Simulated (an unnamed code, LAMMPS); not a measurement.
# Glassy 85GeO2-15Li2O (mol %) (78 atoms): cost and accuracy of settings, part 2 of 2

Aim: see how far forces, energy, pressure and gap of glassy 85GeO2-15Li2O (mol %) (78 atoms) move when the settings change, and what each change costs. A setting counts as converged where the r.m.s. difference of forces stays under 1 % of the r.m.s. force.

unnamed code; Kohn-Sham DFT, PBE, PAW (set soft_2), plane waves.

The cell: 22 Ge, 8 Li and 48 O. The quench rate of 100 K/ps far exceeds what a furnace or splat quench reaches. The starting topology of bonds comes from the classical model. The Brillouin zone is sampled at Γ only, in a cell whose shortest periodic width is 10 Å.

So far, spacing of highest filled and lowest empty level: step 9 (the reference in detail) 0.837. Also density (g/cm³): step 9 3.64.

**10. Structure statistics**

Bonds and neighbours are counted at the geometry of the runs.

Density 3.64 g/cm³, 14.16 Å³ an atom.

Pair distribution functions g(r), in bins of 0.2 Å:

| r (Å) | total | O-O | O-Ge | O-Li | Ge-Ge | Ge-Li | Li-Li |
| --- | --- | --- | --- | --- | --- | --- | --- |
| 1.60 | 1.09 | 0.00 | 3.14 | 0.00 | 0.00 | 0.00 | 0.00 |
| 1.80 | 3.18 | 0.00 | 9.02 | 0.34 | 0.00 | 0.00 | 0.00 |
| 2.00 | 0.74 | 0.00 | 0.32 | 4.95 | 0.00 | 0.00 | 0.00 |
| 2.20 | 0.12 | 0.00 | 0.00 | 0.95 | 0.00 | 0.00 | 0.00 |
| 2.40 | 0.19 | 0.19 | 0.00 | 0.98 | 0.00 | 0.00 | 0.00 |
| 2.60 | 0.78 | 1.77 | 0.00 | 0.36 | 0.00 | 0.35 | 3.98 |
| 2.80 | 1.46 | 3.48 | 0.05 | 0.29 | 0.00 | 0.93 | 3.38 |
| 3.00 | 1.18 | 2.05 | 0.05 | 1.38 | 0.39 | 2.46 | 3.10 |
| 3.20 | 0.88 | 0.66 | 0.44 | 0.78 | 1.94 | 3.90 | 0.00 |
| 3.40 | 0.92 | 0.56 | 0.47 | 0.59 | 4.16 | 2.38 | 0.00 |
| 3.60 | 0.86 | 0.88 | 0.96 | 0.97 | 0.43 | 0.59 | 0.00 |
| 3.80 | 0.84 | 0.53 | 1.23 | 1.37 | 0.13 | 0.51 | 0.00 |
| 4.00 | 1.09 | 0.67 | 1.70 | 1.00 | 0.79 | 0.94 | 0.87 |
| 4.20 | 1.15 | 0.67 | 1.71 | 1.51 | 1.02 | 0.57 | 0.00 |
| 4.40 | 1.14 | 0.70 | 1.66 | 1.72 | 0.75 | 0.39 | 0.00 |
| 4.60 | 1.06 | 0.72 | 1.56 | 1.01 | 0.86 | 0.69 | 0.67 |
| 4.80 | 0.92 | 0.96 | 0.67 | 1.15 | 1.09 | 1.41 | 0.59 |
| 5.00 | 0.94 | 1.31 | 0.55 | 0.69 | 1.37 | 0.80 | 0.54 |

Bonds by pair of elements; cutoffs follow the first minimum of g(r), held within bounds set by covalent radii, and pairs that aren't listed don't count as bonded:

| pair A-B | cutoff (Å) | bonds | mean length (Å) | spread (Å) | shortest (Å) | B about A | A about B |
| --- | --- | --- | --- | --- | --- | --- | --- |
| O-Ge | 2.27 | 90 | 1.74 | 0.065 | 1.63 | 1.88 | 4.09 |
| O-Li | 2.33 | 23 | 2.02 | 0.118 | 1.84 | 0.479 | 2.88 |

The cutoff for O-Li falls short of the minimum of g(r), so counts run low and odd coordinations can be artefacts.

How many atoms have how many bonded neighbours:

| element | mean | 2 | 3 | 4 | 5 |
| --- | --- | --- | --- | --- | --- |
| Ge | 4.09 | 0 | 0 | 20 | 2 |
| Li | 2.88 | 2 | 5 | 1 | 0 |
| O | 2.35 | 32 | 15 | 1 | 0 |

Oxygen atoms by the number of network formers (Si, P, Ge, B, Al, As, Ga) bound to them:

| network formers bound to O | O atoms | per cent |
| --- | --- | --- |
| 0 | 0 | 0 |
| 1 | 6 | 12.5 |
| 2 | 42 | 87.5 |

Network units: each former by its oxygen neighbours and how many of them bridge to another former:

| former | O neighbours | bridging O | atoms |
| --- | --- | --- | --- |
| Ge | 4 | 2 | 1 |
| Ge | 4 | 3 | 4 |
| Ge | 4 | 4 | 15 |
| Ge | 5 | 5 | 2 |

Rings of the network by King's shortest-path rule, up to 12 atoms, one path for each pair of neighbours; H, halogens, alkali and alkaline-earth atoms are left out, and the last column divides by all other atoms, bonded or not:

| ring size (atoms) | rings | per network atom |
| --- | --- | --- |
| 8 | 4 | 0.057 |
| 10 | 6 | 0.086 |
| 12 | 8 | 0.114 |

First main peaks of g(r), for some of the pairs, lie near 2.8 Å (O-O), 1.7 Å (O-Ge), 2.0 Å (O-Li), 3.3 Å (Ge-Ge) and 3.2 Å (Ge-Li). 88 % of the oxygens bridge two formers (Ge) and 12 % are non-bridging. The commonest Ge unit has 4 oxygens, 4 of them shared with other formers (15 of 22 atoms). Rings of 12 atoms are the most common (44 % of those counted); sizes run from 8 to 12, where the search stops.

The surroundings of Ge18, which bears the longest force, nearest first, numbered as they follow in the input and with coordinates relative to it.

| atom | x | y | z | distance (Å) | bonds | Löwdin charge (e) | Fx | Fy | Fz (eV/Å) |
| --- | --- | --- | --- | --- | --- | --- | --- | --- | --- |
| Ge18 | 0.00 | 0.00 | 0.00 | 0.00 | 4 | 1.66 | -0.26 | 3.83 | -0.14 |
| O36 | -1.07 | -0.87 | -0.89 | 1.64 | 2 | -0.76 | -1.26 | -1.50 | -2.13 |
| O78 | 0.13 | -0.78 | 1.47 | 1.67 | 2 | -0.75 | 1.76 | -1.55 | 1.43 |
| O71 | 1.44 | 0.14 | -0.88 | 1.70 | 2 | -0.78 | 1.12 | -1.36 | -0.25 |
| O68 | -0.68 | 1.65 | 0.24 | 1.80 | 2 | -0.78 | 0.42 | -0.10 | 0.31 |
| Ge15 | -0.91 | -0.94 | 2.82 | 3.11 | 4 | 1.65 | -0.46 | -1.41 | 0.67 |
| Li27 | 2.46 | -2.01 | -0.42 | 3.20 | 2 | 0.82 | -0.31 | -0.12 | -0.11 |
| Ge20 | -2.59 | -1.55 | -1.36 | 3.31 | 5 | 1.60 | 0.26 | 1.90 | 0.95 |
| Ge21 | 2.72 | 0.86 | -1.84 | 3.40 | 4 | 1.63 | -1.59 | 2.15 | 0.31 |
| O44 | -1.54 | 0.62 | 2.97 | 3.41 | 2 | -0.76 | -0.53 | 1.57 | -1.19 |
| Li30 | 1.35 | 2.50 | 1.93 | 3.43 | 3 | 0.81 | 0.72 | -0.28 | -0.38 |
| O64 | 2.77 | 1.23 | 1.71 | 3.48 | 2 | -0.94 | -1.72 | 0.69 | -0.07 |
| Ge13 | -1.28 | 3.25 | 0.55 | 3.53 | 4 | 1.55 | 0.94 | 1.20 | -0.82 |
| O51 | 1.44 | -2.85 | -1.70 | 3.62 | 3 | -1.00 | 1.29 | 2.41 | -0.62 |
| O41 | -3.54 | 0.07 | -0.96 | 3.67 | 2 | -0.81 | 2.02 | -1.74 | -0.60 |
| O37 | 2.08 | 2.48 | -1.92 | 3.76 | 2 | -0.77 | -0.67 | 0.24 | 0.59 |

The column of bonds counts only the pairs O-Ge within 2.27 Å, O-Li within 2.33 Å; other neighbours, such as metal atoms beside each other in a compound, aren't counted, and periodic images can show an atom twice.

**11. Outcome**

```yaml
free_energy_per_atom: -1581.5489 eV/atom
pressure: 8.118 GPa
r_m_s_force_component: 1.149 eV/Å
spacing_of_highest_filled_and_lowest_empty_level: 0.8367 eV
wall_time_of_the_5_dft_runs: 4.2 min
```

What this shows: No finished run tests a higher cutoff or a denser k-mesh on its own, so convergence there is open. Of the numerical variants, cutoff 350 eV (1.4 %) and cutoff 250 eV (20 %) lie over 1 %. Among the changes of functional, dispersion, potentials or spin set against this reference, functional LDA moves the forces most, by 206 meV/Å r.m.s. (18 %).

The highest filled and lowest empty levels differ by 0.837 eV (at Γ alone); a semilocal functional tends to put such gaps too low. In a disordered cell it changes from sample to sample, and tail or defect levels can set it. 88 % of the oxygens bridge two formers (Ge) and 12 % are non-bridging.

**Limits.** The force components of 1.1 eV/Å r.m.s. hold both thermal displacement and the mismatch between the potential that made the cell and DFT. The stress is far from hydrostatic: its diagonal is 6.7, 7.4, 10.2 GPa, compression counted positive. The classical run held zero pressure, yet DFT finds 8.1 GPa in this frame, which points to a density or bond lengths far off those of this functional.

Measured cost of this study's runs, whether or not they are used above (Li4Ge11O24, 78 atoms), on shared hosts:

| program | run | level | k-mesh | cutoff | hardware | wall time |
| --- | --- | --- | --- | --- | --- | --- |
| unnamed code | SCF and DOS | PBE | 1×1×1 | 420 eV | 4 threads of Arm Neoverse N1 | 38 s |
| unnamed code | SCF and DOS | r2SCAN | 1×1×1 | 500 eV | 4 threads of Arm Neoverse N1 | 2.1 min |
| unnamed code | SCF and DOS | PBE | 1×1×1 | 350 eV | 4 threads of Arm Neoverse N1 | 34 s |
| unnamed code | SCF and DOS | LDA | 1×1×1 | 420 eV | 4 threads of Arm Neoverse N1 | 35 s |
| unnamed code | SCF and DOS (altered settings) | PBE | 1×1×1 | 250 eV | 4 threads of Arm Neoverse N1 | 18 s |

[Logs are printed without paths, hosts, clocks, repeated set-up lines and the standing remarks that a program may print on its own settings, such as how far it seeks lower states.]

[Hosts, paths, dates, database ids (printed as entryN), source tags and the programs' standing remarks are cut or masked in the printed files.]
